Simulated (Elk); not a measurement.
# Collinear magnetic orders of EuCo2Pb2 with Elk

A self-consistent run ends on one state, which hangs on the start. Several orders of EuCo2Pb2 are started in Elk and their energies compared.

Method: LDA (Perdew-Wang); all-electron APW+lo, Dirac cores, scalar-relativistic bands, in Elk 11.2.3 (patched build).

**1. Starting point**

It takes space group I4/mmm (No. 139, tetragonal). Conventional cell: a = 4.249 Å, b = 4.249 Å, c = 10.709 Å, α = 90.00°, β = 90.00°, γ = 90.00°. Eu has 8 Pb at 3.30 Å and 8 Co at 3.42 Å nearest. Nearest to Pb lie 4 Co at 2.50 Å and 1 Pb at 2.72 Å and 4 Eu at 3.30 Å. Nearest to Co lie 4 Pb at 2.50 Å and 4 Co at 3.00 Å and 4 Eu at 3.42 Å. invented: EuGe2Ir2 (I4/mmm) with Co for Ir, Pb for Ge. Farther neighbours are not listed.

The cell is a made-up one and need not be a known phase.

The settings of this session are not all sound (see the inputs), so it shows what such settings give, not the properties of the crystal.

**2. Order 1, typed as ferro +++**

The parallel start comes first: it fits the smallest cell, keeps the most symmetry and shows whether parallel moments form.

The last three numbers of an atom's line are a seed field in its sphere. It points against the wanted moment and shrinks by the factor reducebf each loop.

elk.in

```
tasks
  0
  33
  73

xctype
  3

rgkmax
  7.0

nempty
  3

swidth
  0.005

reducebf
  0.6

epsengy
  1e-05

maxscl
  100

lmaxi
  2

lmaxapw
  6

lmaxo
  4

spinpol
  .true.

sppath
  './'

avec
  -4.01480252026 4.01480252026 10.11838546649
  4.01480252026 -4.01480252026 10.11838546649
  4.01480252026 4.01480252026 -10.11838546649

atoms
  3
  'Eu.in'
  1
  0.0000000000 0.0000000000 0.0000000000   0.000000 0.000000 -0.500000
  'Pb.in'
  2
  0.3731859200 0.3731859200 0.0000000000   0.000000 0.000000 0.000000
  0.6268140800 0.6268140800 0.0000000000   0.000000 0.000000 0.000000
  'Co.in'
  2
  0.7500000000 0.2500000000 0.5000000000   0.000000 0.000000 -0.200000
  0.2500000000 0.7500000000 0.5000000000   0.000000 0.000000 -0.200000

ngridk
  6 6 6

plot3d
  0 0 0
  1 0 0
  0 1 0
  0 0 1
  31 31 31
```

Run with:

```sh
OMP_NUM_THREADS=2 elk
```

Numbers of over 12 decimals in the logs are rounded to 6 here.

Output:

```text
Warning(init1): few empty states an atom for a second variation :    3.000000000
 they are its basis, with spin, DFT+U, afieldc (12 by default), in Hartree-Fock and RDMFT; 30 and more for pressures
Warning(gndstate): core states of species 2 leak from the muffin-tin :   0.7826522316E-02
Warning(gndstate): core states of species 3 leak from the muffin-tin :   0.9937446674E-03

--- INFO.OUT ---
┌─────────────────────────┐
│ Elk code version 11.2.3 │
└─────────────────────────┘

All units are atomic (Hartree, Bohr, etc.)

┌─────────────────────────────────────────────────┐
│ Ground-state run starting from atomic densities │
└─────────────────────────────────────────────────┘

Lattice vectors :
  -4.014802520       4.014802520       10.11838547
   4.014802520      -4.014802520       10.11838547
   4.014802520       4.014802520      -10.11838547

Reciprocal lattice vectors :
  0.1749187038E-16  0.7825024114      0.3104835909
  0.7825024114      0.1749187038E-16  0.3104835909
  0.7825024114      0.7825024114      0.8330635890E-17

Unit cell volume      :    652.3784216
Brillouin zone volume :   0.3802244299

Muffin-tin inner radius fraction :   0.1000000000E-01

Nuclei treated as point charges

Species : 1 (Eu)
 parameters loaded from : Eu.in
 name : europium
 nuclear charge    :   -63.00000000
 electronic charge :    63.00000000
 atomic mass :    277013.4259
 muffin-tin radius :    2.800000000
 number of radial points in muffin-tin :    697
 inner part over the whole radius :   0.9899008687E-02
 number on inner part of muffin-tin    :    499
 approximate nuclear radius :   0.9548609764E-04
 number of mesh points to nuclear radius :    256
 atomic positions (lattice), magnetic fields (Cartesian) :
  1 :   0.00000000  0.00000000  0.00000000    0.00000000  0.00000000 -0.50000000

Species : 2 (Pb)
 parameters loaded from : Pb.in
 name : lead
 nuclear charge    :   -82.00000000
 electronic charge :    82.00000000
 atomic mass :    377702.4943
 muffin-tin radius :    2.404753578
 number of radial points in muffin-tin :    697
 inner part over the whole radius :   0.9956569530E-02
 number on inner part of muffin-tin    :    499
 approximate nuclear radius :   0.1047603524E-03
 number of mesh points to nuclear radius :    266
 atomic positions (lattice), magnetic fields (Cartesian) :
  1 :   0.37318592  0.37318592  0.00000000    0.00000000  0.00000000  0.00000000
  2 :  -0.37318592 -0.37318592  0.00000000    0.00000000  0.00000000  0.00000000

Species : 3 (Co)
 parameters loaded from : Co.in
 name : cobalt
 nuclear charge    :   -27.00000000
 electronic charge :    27.00000000
 atomic mass :    107428.6517
 muffin-tin radius :    2.271039067
 number of radial points in muffin-tin :    497
 inner part over the whole radius :   0.9847108466E-02
 number on inner part of muffin-tin    :    350
 approximate nuclear radius :   0.7243775530E-04
 number of mesh points to nuclear radius :    168
 atomic positions (lattice), magnetic fields (Cartesian) :
  1 :  -0.25000000  0.25000000  0.50000000    0.00000000  0.00000000 -0.20000000
  2 :   0.25000000 -0.25000000  0.50000000    0.00000000  0.00000000 -0.20000000

Total number of atoms per unit cell :    5
Total muffin-tin volume :    306.5813887
 ratio of muffin-tin to unit cell volume :   0.4699440978

Spin treatment :
 spin-polarised
 global magnetic field (Cartesian) :    0.000000000       0.000000000       0.000000000
 collinear magnetisation in z-direction

Number of Bravais lattice symmetries :   16
Number of crystal symmetries         :   16
Crystal has inversion symmetry
Real symmetric eigensolver will be used

k-point grid :      6     6     6
k-point offset :    0.000000000       0.000000000       0.000000000
k-point set is reduced with full crystal symmetry group
Total number of k-points :       30

Muffin-tin radius times maximum |G+k| :    7.000000000
 using average radius
Maximum |G+k| for APW functions       :    2.880282627
Maximum (1/2)|G+k|²                   :    4.148014006
Maximum |G| for potential and density :    12.00000000
Constant for pseudocharge density :    8
 order of it for each species :   13  13  13
 order of it for pair densities of each species (exact exchange by exxq0 0: 13) :   13   9   8
Radial integration step length :    1

G-vector grid sizes :     45    45    45
Number of G-vectors :    19035

Maximum angular momentum used for
 APW functions            :    6
 outer part of muffin-tin :    4
 inner part of muffin-tin :    2

Total nuclear charge    :   -281.0000000
Total core charge       :    206.0000000
Total valence charge    :    75.00000000
Total excess charge     :    0.000000000
Total electronic charge :    281.0000000

Effective Wigner radius, rₛ :   0.8214255732

Number of empty states         :     15
Total number of valence states :    106
Total number of core states    :    206

Third-order local-orbitals added for an l without core states : T
Total number of local-orbitals :    108

Exchange-correlation functional :      3     0     0
 Perdew-Wang/Ceperley-Alder, Phys. Rev. B 45, 13244 (1992)
 gradient requirement :    0
 local density approximation (LDA)

Smearing type :    3
 Fermi-Dirac
Smearing width :   0.5000000000E-02
Effective electronic temperature (K) :    1578.875124

Mixing type :    3
 Broyden mixing, J. Phys. A: Math. Gen. 17, L317 (1984)

Kohn-Sham potential initialised from atomic data

┌──────────────────────────────┐
│ Self-consistent loop started │
└──────────────────────────────┘

┌─────────────────┐
│ Loop number : 1 │
└─────────────────┘

Energies :
 Fermi                       :     0.265892
 sum of occupied eigenvalues :     -34152.345910380
 electron kinetic            :      63239.095089291
 core electron kinetic       :      62590.129503003
 Coulomb                     :     -117581.96679466
 Coulomb potential           :     -96073.601627314
 nuclear-nuclear             :     -4903.6092196837
 electron-nuclear            :     -129390.70032480
 Hartree                     :      16712.342749831
 Madelung                    :     -69545.165980999
 xc potential                :     -1317.7340100061
 xc effective B-field        :    -0.18913090366911E-01
 external B-field            :      0.000000
 exchange                    :     -1076.8832126521
 correlation                 :     -28.136610223252
 electron entropic           :    -0.15587724116681E-01
 total energy                :     -55447.907115964
 (external B-field energy excluded from total)

Density of states at Fermi energy :    188.0293115
 (states/Hartree/unit cell)

Estimated indirect band gap :   0.1078969162E-02
 from k-point 25 to k-point 23
Estimated direct band gap   :   0.4093495910E-02
 at k-point 27

[...]
atom 2                    :   0.1871316688
 total in muffin-tins        :    1.586560031
 total moment                :    1.713264586

┌─────────────────┐
│ Loop number : 2 │
└─────────────────┘

Energies :
 Fermi                       :     0.236069
 sum of occupied eigenvalues :     -34153.664180665
 electron kinetic            :      63251.446429872
 core electron kinetic       :      62588.134589853
 Coulomb                     :     -117601.62143125
 Coulomb potential           :     -96057.744681678
 nuclear-nuclear             :     -4903.6092196837
 electron-nuclear            :     -129446.08712517
 Hartree                     :      16748.074913597
 Madelung                    :     -69572.749090415
 xc potential                :     -1347.1672609534
 xc effective B-field        :    -0.70376855656387E-01
 external B-field            :      0.000000
 exchange                    :     -1077.8436315349
 correlation                 :     -28.157559222962
 electron entropic           :    -0.23379181065856E-01
 total energy                :     -55456.199571321
 (external B-field energy excluded from total)

Density of states at Fermi energy :    315.4803532
 (states/Hartree/unit cell)

Estimated indirect band gap :   0.4418953242E-04
 from k-point 21 to k-point 30
Estimated direct band gap   :   0.7157932953E-03
 at k-point 26

Charges :
 core                        :    206.0000000
 valence                     :    75.00000000
 interstitial                :    9.162229957
 muffin-tins (core leakage)
  species : 1 (Eu)
   atom 1                    :    56.88722934     (  0.1454021351E-04)
  species : 2 (Pb)
   atom 1                    :    79.66385153     (  0.8429906142E-02)
   atom 2                    :    79.66385153     (  0.8429906142E-02)
  species : 3 (Co)
   atom 1                    :    27.81141883     (  0.9772927961E-03)
   atom 2                    :    27.81141883     (  0.9772927961E-03)
 total in muffin-tins        :    271.8377700
 total calculated charge     :    280.9695001
 total charge                :    281.0000000
 error                       :   0.3049993869E-01

Moments :
 interstitial                :   0.8123478650E-01
 muffin-tins
  species : 1 (Eu)
   atom 1                    :    2.296159743
  species : 2 (Pb)
   atom 1                    :  -0.1000688273E-02
   atom 2                    :  -0.1000688273E-02
  species : 3 (Co)
   atom 1                    :   0.2512089357
   atom 2                    :   0.2512089357
 total in muffin-tins        :    2.796576238
 total moment                :    2.877811024

RMS change in Kohn-Sham potential (target) :    1.786526156     (  0.1000000000E-05)
Absolute change in total energy (target)   :    8.292455357     (  0.1000000000E-04)

[... loops 3 to 28 left out ...]

┌──────────────────┐
│ Loop number : 29 │
└──────────────────┘

Energies :
 Fermi                       :     0.308159
 sum of occupied eigenvalues :     -34133.348055189
 electron kinetic            :      63311.550703978
 core electron kinetic       :      62593.911245916
 Coulomb                     :     -117664.62212184
 Coulomb potential           :     -95973.027086288
 nuclear-nuclear             :     -4903.6092196837
 electron-nuclear            :     -129656.55676507
 Hartree                     :      16895.543862909
 Madelung                    :     -69678.108578696
 xc potential                :     -1471.3248314365
 xc effective B-field        :    -0.546842
 external B-field            :      0.000000
 exchange                    :     -1080.8623167612
 correlation                 :     -28.188055708828
 electron entropic           :    -0.12547057651741E-01
 total energy                :     -55462.134337390
 (external B-field energy excluded from total)

Density of states at Fermi energy :    138.5407215
 (states/Hartree/unit cell)

Estimated indirect band gap :   0.1352845701E-02
 from k-point 12 to k-point 22
Estimated direct band gap   :   0.2470629366E-02
 at k-point 18

Charges :
 core                        :    206.0000000
 valence                     :    75.00000000
 interstitial                :    8.547960865
 muffin-tins (core leakage)
  species : 1 (Eu)
   atom 1                    :    61.15443538     (  0.1336456327E-04)
  species : 2 (Pb)
   atom 1                    :    79.66100005     (  0.7826522273E-02)
   atom 2                    :    79.66100005     (  0.7826522273E-02)
  species : 3 (Co)
   atom 1                    :    25.98780182     (  0.9937447029E-03)
   atom 2                    :    25.98780182     (  0.9937447029E-03)
 total in muffin-tins        :    272.4520391
 total calculated charge     :    280.9748913
 total charge                :    281.0000000
 error                       :   0.2510865039E-01

Moments :
 interstitial                :   0.2483918791
 muffin-tins
  species : 1 (Eu)
   atom 1                    :    6.708641254
  species : 2 (Pb)
   atom 1                    :   0.3216493268E-02
   atom 2                    :   0.3216493268E-02
  species : 3 (Co)
   atom 1                    :  -0.1754530915E-01
   atom 2                    :  -0.1754530915E-01
 total in muffin-tins        :    6.679983622
 total moment                :    6.928375501

RMS change in Kohn-Sham potential (target) :   0.3445518272E-06 (  0.1000000000E-05)
Absolute change in total energy (target)   :   0.8149319910E-05 (  0.1000000000E-04)

Convergence targets achieved

┌──────────────────┐
│ Loop number : 30 │
└──────────────────┘

Energies :
 Fermi                       :     0.308159
 sum of occupied eigenvalues :     -34133.348051038
 electron kinetic            :      63311.550726223
 core electron kinetic       :      62593.911246309
 Coulomb                     :     -117664.62214720
 Coulomb potential           :     -95973.027059435
 nuclear-nuclear             :     -4903.6092196837
 electron-nuclear            :     -129656.55684256
 Hartree                     :      16895.543915046
 Madelung                    :     -69678.108617481
 xc potential                :     -1471.3248758209
 xc effective B-field        :    -0.546842
 external B-field            :      0.000000
 exchange                    :     -1080.8623187188
 correlation                 :     -28.188055751303
 electron entropic           :    -0.12547072190879E-01
 total energy                :     -55462.134342517
 (external B-field energy excluded from total)

Density of states at Fermi energy :    138.5409335
 (states/Hartree/unit cell)

Estimated indirect band gap :   0.1352871451E-02
 from k-point 12 to k-point 22
Estimated direct band gap   :   0.2470713316E-02
 at k-point 18

Charges :
 core                        :    206.0000000
 valence                     :    75.00000000
 interstitial                :    8.547960117
 muffin-tins (core leakage)
  species : 1 (Eu)
   atom 1                    :    61.15443633     (  0.1336456583E-04)
  species : 2 (Pb)
   atom 1                    :    79.66099991     (  0.7826522316E-02)
   atom 2                    :    79.66099991     (  0.7826522316E-02)
  species : 3 (Co)
   atom 1                    :    25.98780187     (  0.9937446674E-03)
   atom 2                    :    25.98780187     (  0.9937446674E-03)
 total in muffin-tins        :    272.4520399
 total calculated charge     :    280.9748914
 total charge                :    281.0000000
 error                       :   0.2510864165E-01

Moments :
 interstitial                :   0.2483925135
 muffin-tins
  species : 1 (Eu)
   atom 1                    :    6.708642080
  species : 2 (Pb)
   atom 1                    :   0.3216510685E-02
   atom 2                    :   0.3216510685E-02
  species : 3 (Co)
   atom 1                    :  -0.1755696091E-01
   atom 2                    :  -0.1755696091E-01
 total in muffin-tins        :    6.679961179
 total moment                :    6.928353693

┌──────────────────────────────┐
│ Self-consistent loop stopped │
└──────────────────────────────┘

Warning : core states of species 2 leak from the muffin-tin :   0.7826522316E-02

Warning : core states of species 3 leak from the muffin-tin :   0.9937446674E-03

Wrote STATE.OUT
```

The job ended after 4.1 min (2 threads of Intel Xeon Platinum 8488C (Sapphire Rapids), shared host; peak memory 0.19 GiB; 8 min of CPU time).

Spin moment in the muffin-tin sphere by atom:

| atom | spin moment in the muffin-tin sphere (μB) |
| --- | --- |
| Eu1 | 6.71 |
| Pb2 | 0.00 |
| Pb3 | 0.00 |
| Co4 | -0.02 |
| Co5 | -0.02 |

Read from the output:

```
density of states at the Fermi level : 5.091 states/eV/cell
moment between the spheres           : 0.2484 μB
magnetization                        : 6.928 μB
final state                          : ferromagnetic
```

The moments seeded on 2 Co atoms fell under 0.15 μB.

After 30 cycles the largest moment stands at 6.71 μB.

[end of part 1 of 3]

[Logs and program files are shortened in this print: banners, set-up blocks, solver, clock and traceback lines can be left out without a mark of their own.]

[Logs are printed without paths, hosts, clocks, repeated set-up lines and the standing remarks that a program may print on its own settings, such as how far it seeks lower states.]

[Hosts, paths, dates, database ids (printed as entryN), source tags and the programs' standing remarks are cut or masked in the printed files.]

[Where a cell is said to come from a database of computed structures, the database is the Materials Project.]
